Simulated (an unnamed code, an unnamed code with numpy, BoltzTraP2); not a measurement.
# Na3SF (invented, antiperovskite type): band edges, effective masses and transport, part 2 of 3

How do electrons and holes move in Na3SF (invented, antiperovskite type)? Find the band edges, their curvature and the transport coefficients against doping.

unnamed code; DFT PBEsol, scalar-relativistic, plane waves, PAW.

So far, gap on the ground-state mesh (eV): step 2 (a first look on a coarse mesh) 1.97; step 3 (relaxing cell and atoms, k-mesh 6×6×6, smearing width 0.02 eV) 2.65. The relaxed cell has a = 5.136 Å (conventional setting).

**4. Relaxation**

This relaxation starts from the cell in which the run before ended, with a plane-wave basis chosen for that cell.

input.yaml

```yaml
crystal:
  lattice:
    - [5.1356869555, 0.0, 0.0]
    - [0.0, 5.1356869555, 0.0]
    - [0.0, 0.0, 5.1356869555]
  atoms:
    - { symbol: F, position: [0.0, 0.0, 0.0] }
    - { symbol: S, position: [0.5, 0.5, 0.5] }
    - { symbol: Na, position: [0.5, 0.5, 0.0] }
    - { symbol: Na, position: [0.5, 0.0, 0.5] }
    - { symbol: Na, position: [0.0, 0.5, 0.5] }
kpoints:
  mp_grid: { grid: [6, 6, 6] }
hamiltonian:
  xc: pbesol
scf:
  occupations: { method: gaussian, width: 0.02 }
output:
  forces: true
  stress: true
  eigenvalues: true
relax:
  adjacent_minimum: "off"
  f_tol: 0.005
  max_steps: 80
  cell: { stress_tol: 0.05 }
```

Command:

```sh
dft run input.yaml --threads 4 --pin off --max-ram 9216MiB --backend cpu --events-out ev --progress --plain --runs-dir out
```

Numbers of over 12 decimals in the logs are rounded to 6 here.

Output:

```text
[...]
Crystal: 5 atoms, lattice volume = 135.455 Å³
Basis set: ecut = 420 eV, 2601 PW (Γ), exchange–correlation on 72×72×72 points (8 copies of the dense FFT grid, shifted against one another)
Bands: 25, of which v1, the nominal top of the filled ones, is band 20 counted from 1 (19 counted from 0)
Symmetry: 48 space group operations
[...]
k-points: 20 of 216
[...]
--- Relaxed structure (1 steps of the walk, 1 accepted, 1 SCFs on fresh bases) ---
[...]
cell:  # Å, volume = 135.4552 Å³
    - [5.1356869555, 0.0, 0.0]
    - [0.0, 5.1356869555, 0.0]
    - [0.0, 0.0, 5.1356869555]
  atoms:
    - { symbol: F, position: [0.0, 0.0, 0.0] }
    - { symbol: S, position: [0.5, 0.5, 0.5] }
    - { symbol: Na, position: [0.5, 0.5, 0.0] }
    - { symbol: Na, position: [0.5, 0.0, 0.5] }
    - { symbol: Na, position: [0.0, 0.5, 0.5] }
[key lines of the parts left out:]
SCF converged after 7 iterations
Free energy (F): -6116.455152 eV
Fermi energy:    1.054899 eV
P = ⅓ Tr σ = -0.0075 GPa (-0.075 kbar)
```

It took 1.9 s on 4 threads of Arm Neoverse V2, shared host; peak memory 0.43 GiB; 6.8 s of CPU time.

Little changed from the start: no atom moved by 0.005 Å and no cell edge by 0.1 %.

Numbers from this step:

- pressure: -0.007510 GPa

**5. Tight relaxation**

The runs that follow take small differences, which need a base closer to rest than an ordinary relaxation gives.

input.yaml: that of step 4 with these lines changed.

```diff
@@ -16,3 +16,3 @@
 scf:
-  occupations: { method: gaussian, width: 0.02 }
+  occupations: { method: fixed }
 output:
@@ -23,4 +23,4 @@
   adjacent_minimum: "off"
-  f_tol: 0.005
-  max_steps: 80
-  cell: { stress_tol: 0.05 }
+  f_tol: 0.001
+  max_steps: 60
+  cell: { stress_tol: 0.01 }
```

Output:

```text
[...]
Crystal: 5 atoms, lattice volume = 135.455 Å³
Basis set: ecut = 420 eV, 2601 PW (Γ), exchange–correlation on 72×72×72 points (8 copies of the dense FFT grid, shifted against one another)
Bands: 25, of which v1, the nominal top of the filled ones, is band 20 counted from 1 (19 counted from 0)
Symmetry: 48 space group operations
[...]
k-points: 20 of 216
[...]
--- Relaxed structure (1 steps of the walk, 1 accepted, 1 SCFs on fresh bases) ---
[...]
cell:  # Å, volume = 135.4552 Å³
    - [5.1356869555, 0.0, 0.0]
    - [0.0, 5.1356869555, 0.0]
    - [0.0, 0.0, 5.1356869555]
  atoms:
    - { symbol: F, position: [0.0, 0.0, 0.0] }
    - { symbol: S, position: [0.5, 0.5, 0.5] }
    - { symbol: Na, position: [0.5, 0.5, 0.0] }
    - { symbol: Na, position: [0.5, 0.0, 0.5] }
    - { symbol: Na, position: [0.0, 0.5, 0.5] }
[key lines of the parts left out:]
SCF converged after 8 iterations
Free energy (F): -6116.455152 eV
Fermi energy:    -0.269765 eV
P = ⅓ Tr σ = -0.0075 GPa (-0.075 kbar)
```

Wall time 2 s (4 threads); peak memory 0.43 GiB.

Little changed from the start: no atom moved by 0.005 Å and no cell edge by 0.1 %.

Numbers from this step:

| Quantity | Value |
| --- | --- |
| pressure | -0.007509 GPa |

**6. Bands over the whole zone**

A mesh of 10×10×10 points at fixed density shows where the extrema lie and feeds the interpolation.

input.yaml, the sections that differ from step 5:

```yaml
kpoints:
  mp_grid: { grid: [6, 6, 6] }
  band_path:
    path:
      - [[0.0, 0.0, 0.0], [0.0, 0.5, 0.0], [0.5, 0.5, 0.0], [0.0, 0.0, 0.0], [0.5, 0.5, 0.5], [0.0, 0.5, 0.0]]
      - [[0.5, 0.5, 0.5], [0.5, 0.5, 0.0]]
    npoints: 8
scf:
  occupations: { method: gaussian, width: 0.01 }
  n_extra_bands: 11
output:
  eigenvalues: true
  boltztrap: { nscf_kmesh: [10, 10, 10] }
checkpoint:
  read: start.run
  write: ck
  compress: false
  write_wavefunctions: false
  write_every: 100000
# crystal, hamiltonian: as in step 5
# relax: removed
```

Output:

```text
Warning: checkpoint.read: basis.xc_grid differs: saved 2, current 1 (points along each axis for each point of the dense box; where the key is left out runs that use forces, runs that use the stress, dielectric runs by a finite field, finite-displacement phonons, runs of phonons.displacement_patterns under a GGA or a meta-GGA, phonons by method: dfpt, dielectric runs by the response, runs on support functions, runs on [...]
[...]
Crystal: 5 atoms, lattice volume = 135.455 Å³
Basis set: ecut = 420 eV, 2601 PW (Γ)
Bands: 31, of which v1, the nominal top of the filled ones, is band 20 counted from 1 (19 counted from 0)
Symmetry: 48 space group operations
[...]
k-points: 20 of 216
[...]
SCF iter   2: F=-6116.455591 eV  HF=-6116.455591 eV  |F-HF|=2.64e-8  |Δ(HF+E_count)|=   3.48e-7  Δρ=3.28e-6  dr2=5.66e-9  ethr=5.16e-11  ⟨swp⟩=4.8  Hψ=2348  notcnv=0
SCF 1 converged in 2 iterations: F = -6116.455591 eV  dr2 = 5.66e-9
[...]
NSCF: frozen V_eff on 50 k-points
[...]
SCF converged after 2 iterations
Free energy (F): -6116.455591 eV
[...]
Internal energy: -6116.455591 eV  (E = F + TS)
E sigma→0 (E₀):  -6116.455591 eV
Fermi energy:    1.055139 eV
[...]
--- Band table (eV; the first three rows and the last of 20) ---
  k-point 0: bands = [... 16 lower, -0.7339, -0.2697, -0.2697, -0.2697, 2.3799, 5.9986, 5.9986, 8.5894, ... 7 higher]
  k-point 1: bands = [... 16 lower, -0.7011, -0.4150, -0.2983, -0.2983, 2.7045, 5.9338, 6.1597, 7.8637, ... 7 higher]
  k-point 2: bands = [... 16 lower, -0.6121, -0.5838, -0.3785, -0.3785, 3.4506, 5.4042, 6.6385, 7.3135, ... 7 higher]
  k-point 19: bands = [... 16 lower, -1.0115, -0.5902, -0.5902, -0.5902, 5.2101, 5.2101, 5.2101, 7.7251, ... 7 higher]
```

Wall time 2.9 s (4 threads); peak memory 0.4 GiB; 11 s of CPU time.

Numbers from this step:

* free energy: -6116.4556 eV
* energy per atom: -1223.2911 eV
* gap on the ground-state mesh: 2.650 eV
* direct gap on the ground-state mesh: 2.650 eV

The electronic bands at the labelled points (eV, zero at the Fermi level of the run; v1 is the highest filled band, c1 the lowest empty one):

| point | v4 | v3 | v2 | v1 | c1 | c2 | c3 | c4 |
| --- | --- | --- | --- | --- | --- | --- | --- | --- |
| Γ | -1.79 | -1.32 | -1.32 | -1.32 | 1.32 | 4.94 | 4.94 | 7.53 |
| halfway | -1.72 | -1.57 | -1.39 | -1.39 | 1.99 | 4.69 | 5.30 | 6.50 |
| X | -1.55 | -1.55 | -1.54 | -1.54 | 3.10 | 3.66 | 6.06 | 6.06 |
| halfway | -1.54 | -1.54 | -1.48 | -1.44 | 3.52 | 3.62 | 5.18 | 6.06 |
| M | -1.53 | -1.52 | -1.41 | -1.41 | 3.31 | 4.56 | 5.02 | 5.02 |
| halfway | -1.66 | -1.58 | -1.43 | -1.38 | 2.50 | 4.64 | 5.02 | 6.36 |
| Γ | -1.79 | -1.32 | -1.32 | -1.32 | 1.32 | 4.94 | 4.94 | 7.53 |
| halfway | -1.97 | -1.48 | -1.46 | -1.46 | 2.95 | 4.84 | 4.84 | 5.37 |
| R | -2.07 | -1.65 | -1.65 | -1.65 | 4.16 | 4.16 | 4.16 | 6.67 |
| halfway | -1.82 | -1.59 | -1.46 | -1.43 | 3.66 | 4.09 | 4.64 | 5.69 |
| X | -1.55 | -1.55 | -1.54 | -1.54 | 3.10 | 3.66 | 6.06 | 6.06 |
| jump to R | -2.07 | -1.65 | -1.65 | -1.65 | 4.16 | 4.16 | 4.16 | 6.67 |
| halfway | -1.81 | -1.59 | -1.50 | -1.50 | 3.67 | 4.50 | 4.50 | 5.38 |
| M | -1.53 | -1.52 | -1.41 | -1.41 | 3.31 | 4.56 | 5.02 | 5.02 |

On this path the gap is direct, 2.65 eV, with the valence top at Γ and the conduction bottom at Γ.

**7. Effective masses**

Central differences along 13 directions give the curvature at each extremum. Two step lengths are used, which the caption names.

input.yaml, the sections that differ from step 6:

```yaml
kpoints:
  mp_grid: { grid: [6, 6, 6] }
output:
  eigenvalues: true
  eigenstates:
    kpoints:
      - [0.0, 0.0, 0.0]
      - [0.00653896, 0.0, 0.0]
      - [0.0, 0.00653896, 0.0]
      - [0.0, 0.0, 0.00653896]
      - [0.004623743, 0.004623743, 0.0]
      - [0.004623743, -0.004623743, 0.0]
      - [0.004623743, 0.0, 0.004623743]
      - [0.004623743, 0.0, -0.004623743]
      [... 98 more points cut here ...]
# crystal, hamiltonian, scf, checkpoint: as in step 6
```

Output:

```text
[...]
Crystal: 5 atoms, lattice volume = 135.455 Å³
Basis set: ecut = 420 eV, 2601 PW (Γ)
Bands: 31, of which v1, the nominal top of the filled ones, is band 20 counted from 1 (19 counted from 0)
Symmetry: 48 space group operations
[...]
k-points: 20 of 216
[...]
SCF iter   2: F=-6116.455591 eV  HF=-6116.455591 eV  |F-HF|=2.64e-8  |Δ(HF+E_count)|=   3.48e-7  Δρ=3.28e-6  dr2=5.66e-9  ethr=5.16e-11  ⟨swp⟩=4.8  Hψ=2348  notcnv=0
SCF 1 converged in 2 iterations: F = -6116.455591 eV  dr2 = 5.66e-9
[...]
SCF converged after 2 iterations
Free energy (F): -6116.455591 eV
[...]
Internal energy: -6116.455591 eV  (E = F + TS)
E sigma→0 (E₀):  -6116.455591 eV
Fermi energy:    1.055139 eV
[...]
--- Band table (eV; the first three rows and the last of 20) ---
  k-point 0: bands = [... 16 lower, -0.7339, -0.2697, -0.2697, -0.2697, 2.3799, 5.9986, 5.9986, 8.5894, ... 7 higher]
  k-point 1: bands = [... 16 lower, -0.7011, -0.4150, -0.2983, -0.2983, 2.7045, 5.9338, 6.1597, 7.8637, ... 7 higher]
  k-point 2: bands = [... 16 lower, -0.6121, -0.5838, -0.3785, -0.3785, 3.4506, 5.4042, 6.6385, 7.3135, ... 7 higher]
  k-point 19: bands = [... 16 lower, -1.0115, -0.5902, -0.5902, -0.5902, 5.2101, 5.2101, 5.2101, 7.7251, ... 7 higher]
```

Wall time 3.6 s (4 threads); peak memory 0.47 GiB; 14 s of CPU time.

This step gave:

```
gap                             : 2.650 eV
least direct gap at the extrema : 2.650 eV
```

Principal masses from central differences at 0.008 and 0.03 1/Å; none where several bands meet, where no mass tensor could be fitted or where the gap at the point is too small for a parabola. Band extrema:

| band | point | k1 | k2 | k3 | valleys in the zone | degeneracy | E - E_VBM (eV) | direct gap there (eV) | m1 (m_e) | m2 (m_e) | m3 (m_e) | DOS mass of one valley (m_e) | conductivity mass (m_e) | non-parabolicity (1/eV) |
| --- | --- | --- | --- | --- | --- | --- | --- | --- | --- | --- | --- | --- | --- | --- |
| conduction | Γ | 0 | 0 | 0 | 1 | 1 | 2.65 | 2.65 | 0.443 | 0.443 | 0.443 | 0.443 | 0.443 | - |
| valence | Γ | 0 | 0 | 0 | 1 | 3 | 0 | 2.65 | - | - | - | - | - | - |

Cartesian directions of the cell. Directional masses, by row:

| band | point | branch from the edge | offset from the edge (eV) | m along 100 (m_e) | m along 010 (m_e) | m along 001 (m_e) | m along 110 (m_e) | m along 101 (m_e) | m along 011 (m_e) | m along 111 (m_e) |
| --- | --- | --- | --- | --- | --- | --- | --- | --- | --- | --- |
| conduction | Γ | 1 | 0 | 0.443 | 0.443 | 0.443 | 0.443 | 0.443 | 0.443 | 0.443 |
| valence | Γ | 1 | 0 | 5.46 | 5.46 | 5.46 | 7.82 | 7.82 | 7.82 | 6.9 |
| valence | Γ | 2 | 0 | 5.46 | 5.46 | 5.46 | 5.46 | 5.46 | 5.46 | 6.9 |
| valence | Γ | 3 | 0 | 0.825 | 0.825 | 0.825 | 0.786 | 0.786 | 0.786 | 0.78 |

Band alignment, in eV, zero at the valence-band maximum:

|  | energy (eV) |
| --- | --- |
| conduction Γ | 2.65 |
| valence Γ | 0.00 |
| valence Γ | 0.00 |
| valence Γ | 0.00 |

The refined gap is 2.650 eV, within a few meV of the value on the ground-state mesh. The valence top is threefold here, which spin–orbit coupling would split.

**8. Transport from the interpolated bands**

The bands are interpolated by star functions and summed on a fine mesh. With rigid bands and one relaxation time τ, the Seebeck coefficient is free of τ and the conductivities scale with it.

This step: DFT PBEsol, scalar-relativistic, plane waves, PAW (unnamed code with numpy post-processing).

Numbers from this step:

* hole density-of-states mass at 300 K: 14 m_e, all valleys
* electron density-of-states mass at 300 K: 0.43 m_e, all valleys; rough where light
* gap used: 2.650 eV

Rigid bands, constant relaxation time; rows that the mesh does not resolve are left out; x, y and z agree. Transport, by row, the first 40 of 48 rows:

| T (K) | doping (cm^-3, + holes) | mu - E_VBM (eV) | S x (uV/K) | sigma/tau x (1/(Ω m s)) | kappa_e/tau x (W/(m K s)) | S² sigma/tau x (W/(m K² s)) | R_H, B along z (cm³/C) | Lorenz number (1e-8 V²/K²) | conductivity mass (m_e) | minority/majority carriers | mean S with tau ~ 1/DOS (uV/K) |
| --- | --- | --- | --- | --- | --- | --- | --- | --- | --- | --- | --- |
| 300 | -1.00e21 | 3.334 | -15.1 | 4.59e19 | 3.34e14 | 1.05e10 | -0.00623 | 2.42 | 0.614 | 1.30e-56 | -5.8 |
| 300 | -3.00e20 | 2.981 | -33.5 | 1.58e19 | 1.13e14 | 1.77e10 | -0.0208 | 2.39 | 0.535 | 3.70e-50 | -19.4 |
| 300 | -1.00e20 | 2.815 | -64 | 5.61e18 | 3.86e13 | 2.30e10 | -0.0625 | 2.3 | 0.503 | 6.70e-47 | -39.5 |
| 300 | -3.00e19 | 2.72 | -122.5 | 1.78e18 | 1.12e13 | 2.68e10 | -0.208 | 2.09 | 0.474 | 8.70e-45 | -84.2 |
| 300 | -1.00e19 | 2.67 | -198.1 | 6.12e17 | 3.59e12 | 2.40e10 | -0.623 | 1.96 | 0.46 | 1.80e-43 | -152.5 |
| 300 | -3.00e18 | 2.631 | -293.9 | 1.86e17 | 1.06e12 | 1.61e10 | -2.08 | 1.89 | 0.455 | 2.80e-42 | -244.2 |
| 300 | -1.00e18 | 2.6 | -386.1 | 6.22e16 | 3.49e11 | 9.27e9 | -6.24 | 1.87 | 0.453 | 2.70e-41 | -335 |
| 300 | -1.00e17 | 2.54 | -583.4 | 6.23e15 | 3.48e10 | 2.12e9 | -62.5 | 1.86 | 0.452 | 2.90e-39 | -531.6 |
| 300 | 1.00e17 | 0.2452 | 1040 | 3.67e14 | 1.84e9 | 3.97e8 | 87.7 | 1.67 | 7.67 | 2.90e-39 | 962.9 |
| 300 | 1.00e18 | 0.1857 | 841.6 | 3.67e15 | 1.84e10 | 2.60e9 | 8.77 | 1.67 | 7.67 | 2.90e-41 | 764.5 |
| 300 | 3.00e18 | 0.1573 | 747 | 1.10e16 | 5.53e10 | 6.15e9 | 2.92 | 1.67 | 7.67 | 3.20e-42 | 669.9 |
| 300 | 1.00e19 | 0.1261 | 643.3 | 3.67e16 | 1.84e11 | 1.52e10 | 0.876 | 1.67 | 7.68 | 2.90e-43 | 566.2 |
| 300 | 3.00e19 | 0.0976 | 548.8 | 1.10e17 | 5.53e11 | 3.31e10 | 0.292 | 1.67 | 7.68 | 3.20e-44 | 471.8 |
| 300 | 1.00e20 | 0.0661 | 445.7 | 3.66e17 | 1.84e12 | 7.26e10 | 0.0871 | 1.67 | 7.71 | 2.80e-45 | 368.9 |
| 300 | 3.00e20 | 0.0367 | 352.8 | 1.09e18 | 5.46e12 | 1.35e11 | 0.0287 | 1.67 | 7.77 | 3.00e-46 | 276.8 |
| 300 | 1.00e21 | 0.0022 | 254.8 | 3.53e18 | 1.76e13 | 2.29e11 | 0.00826 | 1.66 | 7.99 | 2.40e-47 | 181.5 |
| 600 | -1.00e21 | 3.33 | -30.3 | 4.56e19 | 6.52e14 | 4.19e10 | -0.00625 | 2.38 | 0.618 | 5.10e-28 | -11.8 |
| 600 | -3.00e20 | 2.974 | -65 | 1.57e19 | 2.13e14 | 6.61e10 | -0.0208 | 2.27 | 0.54 | 1.60e-24 | -38.7 |
| 600 | -1.00e20 | 2.801 | -118.3 | 5.52e18 | 7.01e13 | 7.73e10 | -0.0625 | 2.11 | 0.51 | 1.40e-22 | -79.5 |
| 600 | -3.00e19 | 2.69 | -199.4 | 1.72e18 | 2.04e13 | 6.84e10 | -0.208 | 1.97 | 0.491 | 4.00e-21 | -151.4 |
| 600 | -1.00e19 | 2.618 | -286.1 | 5.83e17 | 6.67e12 | 4.77e10 | -0.625 | 1.91 | 0.483 | 4.80e-20 | -234.4 |
| 600 | -3.00e18 | 2.55 | -386.9 | 1.76e17 | 1.99e12 | 2.63e10 | -2.09 | 1.88 | 0.48 | 6.00e-19 | -333.6 |
| 600 | -1.00e18 | 2.492 | -480.7 | 5.88e16 | 6.61e11 | 1.36e10 | -6.26 | 1.88 | 0.48 | 5.50e-18 | -427 |
| 600 | -1.00e17 | 2.372 | -678.7 | 5.88e15 | 6.61e10 | 2.71e9 | -62.6 | 1.87 | 0.479 | 5.60e-16 | -624.8 |
| 600 | 1.00e17 | 0.5566 | 1117 | 2.72e14 | 1.86e9 | 3.39e8 | 68.9 | 1.14 | 10.4 | 5.60e-16 | 1086 |
| 600 | 1.00e18 | 0.4375 | 918.7 | 2.72e15 | 1.86e10 | 2.29e9 | 6.89 | 1.14 | 10.4 | 5.60e-18 | 887.2 |
| 600 | 3.00e18 | 0.3807 | 824.1 | 8.15e15 | 5.58e10 | 5.53e9 | 2.3 | 1.14 | 10.4 | 6.20e-19 | 792.5 |
| 600 | 1.00e19 | 0.3184 | 720.3 | 2.72e16 | 1.86e11 | 1.41e10 | 0.689 | 1.14 | 10.4 | 5.60e-20 | 688.8 |
| 600 | 3.00e19 | 0.2616 | 625.7 | 8.14e16 | 5.58e11 | 3.19e10 | 0.23 | 1.14 | 10.4 | 6.20e-21 | 594.2 |
| 600 | 1.00e20 | 0.1991 | 522 | 2.71e17 | 1.86e12 | 7.39e10 | 0.0687 | 1.14 | 10.4 | 5.60e-22 | 490.9 |
| 600 | 3.00e20 | 0.1417 | 427.5 | 8.10e17 | 5.56e12 | 1.48e11 | 0.0227 | 1.14 | 10.4 | 6.10e-23 | 397.4 |
| 600 | 1.00e21 | 0.0774 | 324.5 | 2.66e18 | 1.84e13 | 2.80e11 | 0.00665 | 1.15 | 10.6 | 5.30e-24 | 297.6 |
| 900 | -1.00e21 | 3.323 | -45.3 | 4.52e19 | 9.42e14 | 9.28e10 | -0.00626 | 2.32 | 0.624 | 2.20e-18 | -18.6 |
| 900 | -3.00e20 | 2.962 | -93.6 | 1.54e19 | 2.99e14 | 1.35e11 | -0.0209 | 2.15 | 0.547 | 7.60e-16 | -58.5 |
| 900 | -1.00e20 | 2.777 | -160.2 | 5.42e18 | 9.79e13 | 1.39e11 | -0.0626 | 2.01 | 0.52 | 2.50e-14 | -114.8 |
| 900 | -3.00e19 | 2.643 | -250.4 | 1.67e18 | 2.88e13 | 1.05e11 | -0.209 | 1.92 | 0.506 | 4.60e-13 | -198.8 |
| 900 | -1.00e19 | 2.546 | -340.6 | 5.62e17 | 9.53e12 | 6.52e10 | -0.627 | 1.88 | 0.501 | 4.90e-12 | -286.8 |
| 900 | -3.00e18 | 2.449 | -442.8 | 1.69e17 | 2.85e12 | 3.32e10 | -2.09 | 1.87 | 0.5 | 5.70e-11 | -388.1 |
| 900 | -1.00e18 | 2.362 | -537 | 5.65e16 | 9.49e11 | 1.63e10 | -6.27 | 1.87 | 0.499 | 5.20e-10 | -482 |
| 900 | -1.00e17 | 2.183 | -735.2 | 5.65e15 | 9.48e10 | 3.05e9 | -62.7 | 1.86 | 0.499 | 5.30e-8 | -680.1 |

Mean of the diagonal. The Seebeck coefficient by p-type doping:

| p-type doping (cm^-3) | 300 K (μV/K) | 600 K (μV/K) | 900 K (μV/K) |
| --- | --- | --- | --- |
| 1.0e17 | 1040 | 1117 | 1149 |
| 1.0e18 | 842 | 919 | 950 |
| 3.0e18 | 747 | 824 | 856 |
| 1.0e19 | 643 | 720 | 752 |
| 3.0e19 | 549 | 626 | 657 |
| 1.0e20 | 446 | 522 | 554 |
| 3.0e20 | 353 | 428 | 459 |
| 1.0e21 | 255 | 324 | 355 |

The density of states has structure finer than the step of the table below, so its rows give means over 0.2 eV, whole bins alone (the curve runs from -1.5 to 4.14 eV). Peaks (eV: height): -0.92: 14.1, -0.14: 35.3, -0.10: 34.6.

Density of states against energy, zero at the valence-band maximum; means over each step:

| energy (eV) | density of states (states/eV/cell) |
| --- | --- |
| -1.2 | 0 |
| -1.0 | 4.58 |
| -0.8 | 9.26 |
| -0.6 | 6.15 |
| -0.4 | 8.05 |
| -0.2 | 24.6 |
| 0.0 | 7.37 |
| 0.2 | 0 |
| 0.4 | 0 |
| 0.6 | 0 |
| 0.8 | 0 |
| 1.0 | 0 |
| 1.2 | 0 |
| 1.4 | 0 |
| 1.6 | 0 |
| 1.8 | 0 |
| 2.0 | 0 |
| 2.2 | 0 |
| 2.4 | 0 |
| 2.6 | 0.0104 |
| 2.8 | 0.116 |
| 3.0 | 0.207 |
| 3.2 | 0.284 |
| 3.4 | 0.370 |
| 3.6 | 0.475 |
| 3.8 | 0.600 |
| 4.0 | 0.727 |

Settings: bands on 10×10×10 points, 416 star functions (5 a point), sums on 70×70×70; no shift of the gap.

The thermal density-of-states mass of electrons, 0.43 mₑ, agrees with 0.44 mₑ from the curvature and the valley count.

(Continued in part 3 of 3.)

[Launcher and loader lines and one remark on files are left out of these logs.]

[Logs are printed without paths, hosts, clocks, repeated set-up lines and the standing remarks that a program may print on its own settings, such as how far it seeks lower states.]

[Hosts, paths, dates, database ids (printed as entryN), source tags and the programs' standing remarks are cut or masked in the printed files.]
